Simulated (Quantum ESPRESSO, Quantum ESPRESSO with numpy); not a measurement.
```
! title: KMgBr3 (invented, perovskite type): polar coupling, polarons and model mobilities
! method: DFT PBE, scalar-relativistic, plane waves, GBRV ultrasoft pseudopotentials
! program: Quantum ESPRESSO 7.5 and Quantum ESPRESSO with numpy post-processing
! settings of one run: cutoff 45 Ry, 4×4×4 k-mesh, fixed occupations, acoustic sum rule “simple”, q direction (1, 0, 0)
! notes: The structure was built from a prototype and need not be the compound’s stable phase. The continuum model cannot tell whether a carrier traps itself on a few atoms, as holes do in many halides and oxides. These are closed-form models on parabolic, isotropic bands, good for trends. They leave out intervalley, optical deformation and piezoelectric scattering, so where polar coupling is weak the mobilities can be several times too high, for holes up to ten times. Semilocal functionals usually give gaps that are too small, and light masses that are too light along with them. Spin–orbit coupling is left out, which can shift and split bands of the heavier elements. The structure was built on a prototype and is not known to exist; its stability against other structures was not tested.
! electron polaron: α = 3.45, binding 91.5 meV, Hellwarth mobility (polar modes) 20.7 cm²/Vs at 300 K
! hole polaron: α = 11.3, binding 417 meV, Hellwarth mobility (polar modes) 0.131 cm²/Vs at 300 K
! electron hydrogenic level: 3.27 meV, effective-mass donor or acceptor, conductivity mass and static constant
! electron bohr radius: 65.7 Å
! hole hydrogenic level: 18.7 meV, effective-mass donor or acceptor, conductivity mass and static constant
! hole bohr radius: 11.5 Å
! Wannier exciton binding: 310, 2.78 meV, with eps_inf and with eps_static
CELL_PARAMETERS angstrom
5.35425 0.00000 0.00000
0.00000 5.35425 0.00000
0.00000 0.00000 5.35425
ATOMIC_POSITIONS crystal
K 0.00000 0.00000 0.00000
Mg 0.50000 0.50000 0.50000
Br 0.50000 0.50000 0.00000
Br 0.50000 0.00000 0.50000
Br 0.00000 0.50000 0.50000
```

Wall times in the study that this comes from, which may hold more runs than are used here (PBE, KMgBr3, 5 atoms, cutoff 45 Ry), on shared hosts:

| program | run | k-mesh | dense mesh | hardware | runs | wall time |
| --- | --- | --- | --- | --- | --- | --- |
| Quantum ESPRESSO's pw.x | SCF | 4×4×4 | – | 4 MPI ranks of Intel Xeon Platinum 8488C (Sapphire Rapids) | 8 | 19 to 36 s each |
| Quantum ESPRESSO's pw.x | cell relaxation | 4×4×4 | – | 4 MPI ranks of Intel Xeon Platinum 8488C (Sapphire Rapids) | 1 | 2.3 min |
| Quantum ESPRESSO's pw.x | states at fixed density | 10×10×10 | 10×10×10 | 4 MPI ranks of Intel Xeon Platinum 8488C (Sapphire Rapids) | 1 | 61 s |
| Quantum ESPRESSO's pw.x | bands at fixed density | – | – | 4 MPI ranks of Intel Xeon Platinum 8488C (Sapphire Rapids) | 8 | 5 s to 3 min each |
| Quantum ESPRESSO's ph.x | phonons by linear response | 4×4×4 | – | 4 MPI ranks of Intel Xeon Platinum 8488C (Sapphire Rapids) | 1 | 14 min |
| Quantum ESPRESSO's dynmat.x | zone-centre modes, IR and Raman | 4×4×4 | – | 1 thread of Intel Xeon Platinum 8488C (Sapphire Rapids) | 2 | 0.76 to 0.77 s each |

Each time is that of one step. Some steps read the files of earlier runs, which need not all be listed here.

[Launcher and loader lines and one remark on files are left out of these logs.]

[Logs are printed without paths, hosts, clocks, repeated set-up lines and the standing remarks that a program may print on its own settings, such as how far it seeks lower states.]

[Hosts, paths, dates, database ids (printed as entryN), source tags and the programs' standing remarks are cut or masked in the printed files.]
